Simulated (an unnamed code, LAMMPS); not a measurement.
# Which site? a vacancy of O in glassy 63GeO2-37Al2O3 (mol %) (112 atoms), part 2 of 3

At which site of glassy 63GeO2-37Al2O3 (mol %) (112 atoms) does a vacancy of O cost least, and what about the site decides it?

unnamed code; Kohn-Sham DFT, PBE, PAW (set soft_2), plane waves.

The cell: 19 Ge, 22 Al and 71 O. The quench rate of 20 K/ps is orders of magnitude faster than experiment. The starting topology of bonds comes from the classical model. The Brillouin zone is sampled at Γ only, in a cell whose shortest periodic width is 11 Å.

So far. Step 2 (Single point at the start): The r.m.s. force at the start is 1.2 eV/Å. Step 3 (Relaxation): The relaxation converged after 24 steps, 12.8 eV below its start, with a largest force component of 0.039 eV/Å.

## Step 4: Single point at the relaxed geometry

The electronic structure is read at the final geometry, in a run of its own.

input.yaml reads:

```yaml
crystal:
  lattice:
    - [11.36008, 0.0, 0.0]
    - [0.0, 11.36008, 0.0]
    - [0.0, 0.0, 11.36008]
  atoms:
    - { symbol: Ge, position: [0.07004, 0.19239, 0.20503] }
    - { symbol: Ge, position: [0.08723, 0.78665, 0.0396] }
    - { symbol: Ge, position: [0.65215, 0.13572, 0.6771] }
    - { symbol: Ge, position: [0.49349, 0.51812, 0.10957] }
    - { symbol: Ge, position: [0.21824, 0.5497, 0.0503] }
    - { symbol: Ge, position: [0.11894, 0.47636, 0.30842] }
    [... 100 atom lines left out ...]
    - { symbol: O, position: [0.19202, 0.24054, 0.88063] }
    - { symbol: O, position: [0.63051, 0.63926, 0.38872] }
    - { symbol: O, position: [0.54644, 0.62313, 0.86728] }
    - { symbol: O, position: [0.84451, 0.02573, 0.11153] }
    - { symbol: O, position: [0.10836, 0.95276, 0.72149] }
    - { symbol: O, position: [0.97831, 0.8323, 0.32997] }
kpoints:
  mp_grid: { grid: [1, 1, 1] }
hamiltonian:
  xc: pbe
scf:
  occupations: { method: fixed }
output:
  forces: true
  stress: true
  populations: intrinsic
  dos:
    method: { smearing: { sigma: 0.15 } }
    de: 0.1
    projected: { site_lists: { Al: [Al], Ge: [Ge], O: [O] } }
  eigenvalues: true
  write_density: true
  write_potential: true
  volumetric_format: npy
  elf: true
```

Started as:

```sh
$ dft run input.yaml --threads 4 --pin off --max-ram 8192MiB --backend cpu --events-out ev --progress --plain --runs-dir out
```

Numbers of over 12 decimals in the logs are rounded to 6 here.

Output:

```text
[...]
Crystal: 112 atoms, lattice volume = 1466.034 Å³
Basis set: ecut = 420 eV, 28545 PW (Γ), exchange–correlation on 160×160×160 points (8 copies of the dense FFT grid, shifted against one another)
Bands: 491, of which v1, the nominal top of the filled ones, is band 379 counted from 1 (378 counted from 0)
Symmetry: 1 space group operations
[...]
k-points: 1
[...]
SCF iter   1: F=—  HF=-133781.581492 eV  |F-HF|=—  |Δ(HF+E_count)|=         —  Δρ=2.55e-3  dr2=1.39e-1  ethr=1.77e-3  ⟨swp⟩=5.0  Hψ=1759  notcnv=0  defer=110
[...]
SCF iter   9: F=-133781.567734 eV  HF=-133781.567734 eV  |F-HF|=1.76e-8  |Δ(HF+E_count)|=   3.10e-7  Δρ=2.23e-6  dr2=7.04e-8  ethr=1.32e-11  ⟨swp⟩=18.0  Hψ=4093  notcnv=0
SCF 1 converged in 9 iterations: F = -133781.567734 eV  dr2 = 7.04e-8
[...]
SCF converged after 9 iterations
Free energy (F): -133781.567734 eV
[...]
Internal energy: -133781.567734 eV  (E = F + TS)
E sigma→0 (E₀):  -133781.567734 eV
Fermi energy:    4.202689 eV
[...]
--- Forces (eV/Å), atoms counted from 1 ---
  atom   1  Ge     0.00559089    -0.02977853    -0.01035375
  atom   2  Ge    -0.01197196    -0.00190378     0.02430685
  atom   3  Ge     0.00387870     0.01059368     0.00219864
  atom   4  Ge     0.00381322    -0.00245572    -0.00578538
  atom   5  Ge     0.01206633    -0.00406855    -0.00336681
  atom   6  Ge     0.02316671    -0.02414609     0.00659313
  atom   7  Ge     0.01542252     0.00485767    -0.00151324
  atom   8  Ge     0.00850058     0.00522144     0.00003903
  atom   9  Ge    -0.00466607     0.00539344    -0.01068888
  atom  10  Ge     0.03023942    -0.00137467     0.02399591
  atom  11  Ge     0.02317081     0.00438575     0.00498614
  atom  12  Ge     0.02193582     0.02277979     0.00531263
  atom  13  Ge    -0.01630781    -0.00875450     0.01747639
  atom  14  Ge     0.00300688    -0.02581486    -0.03954728
[...]
atom 111  O     -0.00346543     0.00228347     0.01111760
  atom 112  O     -0.00099605     0.01001590     0.00970318
  max |Σ_I F_I| component: 2.28e-4 eV/Å
--- Stress (GPa, compression-positive) ---
        1.196832      -0.679188       0.005081
       -0.679179      -1.028342      -0.627980
        0.005080      -0.627987       0.093975
  P = ⅓ Tr σ = 0.0875 GPa (0.875 kbar)
--- Band table (eV) ---
[...]
--- intrinsic populations: 112 sites ---
  site symbol       q [e]
     0     Ge     12.4279
     1     Ge     12.4229
     2     Ge     12.4105
[...]
111      O      6.8440
  spilling = -0.000000 (of n_electrons = 758.000000)
```

Elapsed: 33 s, on 4 threads of Arm Neoverse V2, shared host; peak memory 2.2 GiB.

Read from the output:

```
free energy                                      : -133781.5677 eV
free energy per atom                             : -1194.4783 eV/atom
SCF cycles                                       : 9
pressure                                         : 0.08749 GPa
r.m.s. force component                           : 0.01005 eV/Å
longest force                                    : 0.04732 eV/Å
Fermi energy                                     : 4.203 eV
gap (highest filled to lowest empty level) : 2.365 eV
```

## Step 5: Vacancy of O, site O93

The site has 2 bonded neighbours (Ge2) at 1.79 Å on average, by cutoffs that count no bonds between two metal atoms or like ions. The change is made in the relaxed cell and the atoms are relaxed again, with spin allowed.

input.yaml reads:

```yaml
crystal:
  lattice:
    - [11.36008, 0.0, 0.0]
    - [0.0, 11.36008, 0.0]
    - [0.0, 0.0, 11.36008]
  atoms:
    [... atom lines 1 to 89 left out ...]
    - { symbol: O, position: [0.21246, 0.08154, 0.52711] }
    - { symbol: O, position: [0.1516, 0.92423, 0.08345] }
    - { symbol: O, position: [0.7576, 0.65734, 0.72152] }
    - { symbol: O, position: [0.21581, 0.69998, 0.01079] }
    - { symbol: O, position: [0.06709, 0.42205, 0.46452] }
    - { symbol: O, position: [0.61515, 0.09417, 0.24909] }
    - { symbol: O, position: [0.50887, 0.2335, 0.09557] }
    [... atom lines 97 to 111 left out ...]
magnetization:
  spin_polarized: true
kpoints:
  mp_grid: { grid: [1, 1, 1] }
hamiltonian:
  xc: pbe
scf:
  occupations: { method: fermi_dirac, width: 0.025 }
  lower_state_search: "off"
output:
  forces: true
  eigenvalues: true
relax:
  f_tol: 0.05
  max_steps: 90
```

Output:

```text
[...]
Crystal: 111 atoms, lattice volume = 1466.034 Å³
Basis set: ecut = 420 eV, 28545 PW (Γ), exchange–correlation on 160×160×160 points (8 copies of the dense FFT grid, shifted against one another)
Bands: 488, of which v1, the nominal top of the filled ones, is band 376 counted from 1 (375 counted from 0)
Symmetry: 1 space group operations
[...]
k-points: 1
[...]
Starting moments: Σ|m| = 1.2 μB on 2 of 111 sites
[...]
SCF iter   1: F=—  HF=-133254.436217 eV  |F-HF|=—  |Δ(HF+E_count)|=         —  Δρ=5.47e-2 (↑5.16e-2 ↓5.47e-2)  dr2=1.37e2  dr2_m=1.47e0  M=0.000 μB ∫|m|=0.136 μB  β_m=0.30  ethr=3.10e-3  ⟨swp⟩=6.0  Hψ=3734  notcnv=0  defer=131
[...]
spin=Collinear: Resta preconditioning applied to the charge; magnetization (m = ρ↑ − ρ↓) channel mixes plain (no charge-response kernel on spin).
SCF iter   2: F=—  HF=-133223.620405 eV  |F-HF|=—  |Δ(HF+E_count)|=    3.08e1  Δρ=3.08e-2 (↑2.83e-2 ↓3.08e-2)  dr2=3.87e1  dr2_m=7.20e-1  M=0.000 μB ∫|m|=0.109 μB  β_m=0.30  ethr=3.10e-3  ⟨swp⟩=2.0  Hψ=1758  notcnv=0  defer=216
[...]
SCF iter   6: F=—  HF=-133212.715968 eV  |F-HF|=—  |Δ(HF+E_count)|=   1.06e-1  Δρ=2.04e-3 (↑2.04e-3 ↓1.84e-3)  dr2=1.78e-2  dr2_m=4.35e-2  M=0.000 μB ∫|m|=0.028 μB  β_m=0.30  ethr=1.67e-5  ⟨swp⟩=2.0  Hψ=1520  notcnv=0  defer=216
[...]
spin-set hold released at iteration 6 (site moments contracting): the magnetisation degrees of freedom join the quasi-Newton model from the next iteration; the mixer history was flushed
SCF iter   7: F=—  HF=-133212.720588 eV  |F-HF|=—  |Δ(HF+E_count)|=   4.62e-3  Δρ=1.46e-3 (↑1.46e-3 ↓1.29e-3)  dr2=1.08e-2  dr2_m=2.16e-2  M=0.000 μB ∫|m|=0.022 μB  β_m=0.63  ethr=2.37e-6  ⟨swp⟩=2.0  Hψ=1092  notcnv=0  defer=216
[...]
SCF iter  12: F=-133212.737235 eV  HF=-133212.737233 eV  |F-HF|=1.21e-6  |Δ(HF+E_count)|=   5.07e-6  Δρ=5.80e-6 (↑5.54e-6 ↓5.80e-6)  dr2=1.48e-6  dr2_m=3.95e-8  M=0.000 μB ∫|m|=0.000 μB  ethr=7.53e-9  ⟨swp⟩=13.0  Hψ=5114  notcnv=0
WARN: the starting moments were not kept: the SCF closed with an absolute magnetisation of 2.4e-4 μB, where they sum to 1.2 μB in size (2 sites). That is at most 0.1 of that sum. Measured as dr2_m measures the in/out step, that magnetisation stands 3.6e-9 eV from none, [...]
SCF 1 converged in 12 iterations: F = -133212.737235 eV  dr2 = 1.48e-6
[...]
relax step   1: F+E_penalty+E_count = -133212.73723462 eV  Δ(F+E_penalty+E_count) = +0.000e0 eV  max|allowed force component| = 2.155e0 eV/Å  Δτ_max = 0.0000 Å  (12 SCF iters, dr2 threshold 6.25e-5 eV, accepted)
[... from here on, the SCF cycles and remarks between the steps are left out ...]
relax step   2: F+E_penalty+E_count = -133213.38595961 eV  Δ(F+E_penalty+E_count) = -6.487e-1 eV  max|allowed force component| = 9.519e-1 eV/Å  Δτ_max = 0.1947 Å  (6 SCF iters, dr2 threshold 1.00e-4 eV, accepted)
relax step   3: F+E_penalty+E_count = -133213.77994475 eV  Δ(F+E_penalty+E_count) = -3.940e-1 eV  max|allowed force component| = 4.333e-1 eV/Å  Δτ_max = 0.1950 Å  (6 SCF iters, dr2 threshold 5.66e-5 eV, accepted)
relax step   4: F+E_penalty+E_count = -133213.91539948 eV  Δ(F+E_penalty+E_count) = -1.355e-1 eV  max|allowed force component| = 6.499e-1 eV/Å  Δτ_max = 0.1407 Å  (7 SCF iters, dr2 threshold 3.66e-5 eV, accepted)
relax step   5: F+E_penalty+E_count = -133213.98510299 eV  Δ(F+E_penalty+E_count) = -6.970e-2 eV  max|allowed force component| = 2.807e-1 eV/Å  Δτ_max = 0.0466 Å  (6 SCF iters, dr2 threshold 8.75e-5 eV, accepted)
relax step   6: F+E_penalty+E_count = -133213.95576888 eV  Δ(F+E_penalty+E_count) = +2.933e-2 eV  max|allowed force component| = 4.246e-1 eV/Å  Δτ_max = 0.2000 Å  (8 SCF iters, dr2 threshold 1.47e-5 eV, rejected (line search))
relax step   7: F+E_penalty+E_count = -133214.04772282 eV  Δ(F+E_penalty+E_count) = -6.262e-2 eV  max|allowed force component| = 1.417e-1 eV/Å  Δτ_max = 0.0968 Å  (10 SCF iters, accepted)
relax step   8: F+E_penalty+E_count = -133214.07808881 eV  Δ(F+E_penalty+E_count) = -3.037e-2 eV  max|allowed force component| = 7.843e-2 eV/Å  Δτ_max = 0.1000 Å  (7 SCF iters, dr2 threshold 3.75e-6 eV, accepted)
relax step   9: F+E_penalty+E_count = -133214.08704800 eV  Δ(F+E_penalty+E_count) = -8.959e-3 eV  max|allowed force component| = 9.445e-2 eV/Å  Δτ_max = 0.0607 Å  (9 SCF iters, accepted)
relax step  10: F+E_penalty+E_count = -133214.09009063 eV  Δ(F+E_penalty+E_count) = -3.043e-3 eV  max|allowed force component| = 1.228e-1 eV/Å  Δτ_max = 0.0211 Å  (6 SCF iters, dr2 threshold 2.73e-6 eV, accepted)
relax step  11: F+E_penalty+E_count = -133214.09175419 eV  Δ(F+E_penalty+E_count) = -1.664e-3 eV  max|allowed force component| = 4.753e-2 eV/Å  Δτ_max = 0.0112 Å  (5 SCF iters, dr2 threshold 1.51e-5 eV, accepted)
relax step  12: F+E_penalty+E_count = -133214.09176065 eV  Δ(F+E_penalty+E_count) = -6.459e-6 eV  max|allowed force component| = 4.757e-2 eV/Å  Δτ_max = 0.0000 Å  (4 SCF iters, accepted)
SCF converged after 4 iterations
Magnetization: 0.0000 μB (376.0000 up, 376.0000 down)
Absolute magnetization: 0.0000 μB (∫|ρ↑−ρ↓|, with the PAW one-centre terms)
[...]
Per-site moments (μB) at R_I (Å): [(1.0434665148931173e-9, 0.714258), (5.497166783949042e-10, 0.710706), (1.0104648202659343e-10, 0.706991), (9.855766945238341e-8, 0.735966), (-2.243236884755873e-9, 0.712757), [...]
Free energy (F): -133214.091761 eV
[...]
Internal energy: -133214.091761 eV  (E = F + TS)
E sigma→0 (E₀):  -133214.091761 eV
Fermi energy:    5.439066 eV
[...]
Σ components = -133214.091761   (vs F -133214.091761, Δ=0.00e0)
--- Forces (eV/Å), atoms counted from 1 ---
  atom   1  Ge    -0.00010948     0.01391476    -0.00369099
  atom   2  Ge    -0.01679306     0.01614879     0.00138137
  atom   3  Ge    -0.00081902    -0.00161619     0.00342639
  atom   4  Ge    -0.00627508     0.00526809    -0.03985038
[...]
atom 111  O     -0.01141479     0.04757379    -0.00286079
  max |Σ_I F_I| component: 1.08e-4 eV/Å
--- Band table (eV) ---
[...]
--- Relaxed structure (12 steps of the walk, 11 accepted, 0 SCFs on fresh bases) ---
  F+E_penalty+E_count = -133214.09176065 eV   max|allowed force component| = 4.757e-2 eV/Å
  atoms:
    - { symbol: Ge, position: [0.071247, 0.192516, 0.203659] }
    - { symbol: Ge, position: [0.092194, 0.788503, 0.041516] }
    - { symbol: Ge, position: [0.651949, 0.131344, 0.678710] }
    - { symbol: Ge, position: [0.484358, 0.498798, 0.127758] }
[...]
- { symbol: O, position: [0.980610, 0.831408, 0.329898] }
```

Elapsed: 8.2 min, on 4 threads; peak memory 3.7 GiB.

The program notes that starting moments were not kept.

The relaxation converged after 12 steps, 1.35 eV below its start, with a largest force component of 0.048 eV/Å.

The surroundings of the place of the removed atom, after relaxation: 11 atoms, nearest first, with positions taken from that point. Atoms keep their numbers of the cell before the removal, where the removed atom was number 93.

```tsv
atom	x	y	z	distance (Å)	bonds
Ge15	-0.75	-0.18	1.08	1.33	4
Ge4	-0.03	0.74	-1.28	1.48	4
O88	0.11	-1.77	1.14	2.11	2
Ge13	1.24	-2.13	-0.19	2.48	4
O67	-0.02	0.56	2.54	2.60	2
O52	0.42	2.44	-0.98	2.66	2
O68	2.56	-1.00	-0.55	2.80	3
O55	1.05	0.10	-2.59	2.80	3
O97	0.29	-2.32	-1.63	2.85	2
O102	-2.50	-0.36	1.58	2.98	3
O104	-1.35	0.76	-2.58	3.01	3
```

The column of bonds counts only the pairs O-Al within 2.33 Å, O-Ge within 2.27 Å, Ge-Ge within 2.71 Å; other neighbours, such as metal atoms beside each other in a compound, aren't counted, and periodic images can show an atom twice.

The largest move is 0.58 Å, by Ge15.

## Step 6: Vacancy of O, site O58

The site has 4 bonded neighbours (Al4) at 1.96 Å on average. 

Input and log are left out; they have the form of those shown for this kind of step.

It took 27 min on 4 threads of Arm Neoverse V2, shared host; peak memory 3.7 GiB.

The relaxation converged after 35 steps, 4.37 eV below its start, with a largest force component of 0.047 eV/Å.

(Continued in part 3 of 3.)

[Logs are printed without paths, hosts, clocks, repeated set-up lines and the standing remarks that a program may print on its own settings, such as how far it seeks lower states.]

[Hosts, paths, dates, database ids (printed as entryN), source tags and the programs' standing remarks are cut or masked in the printed files.]
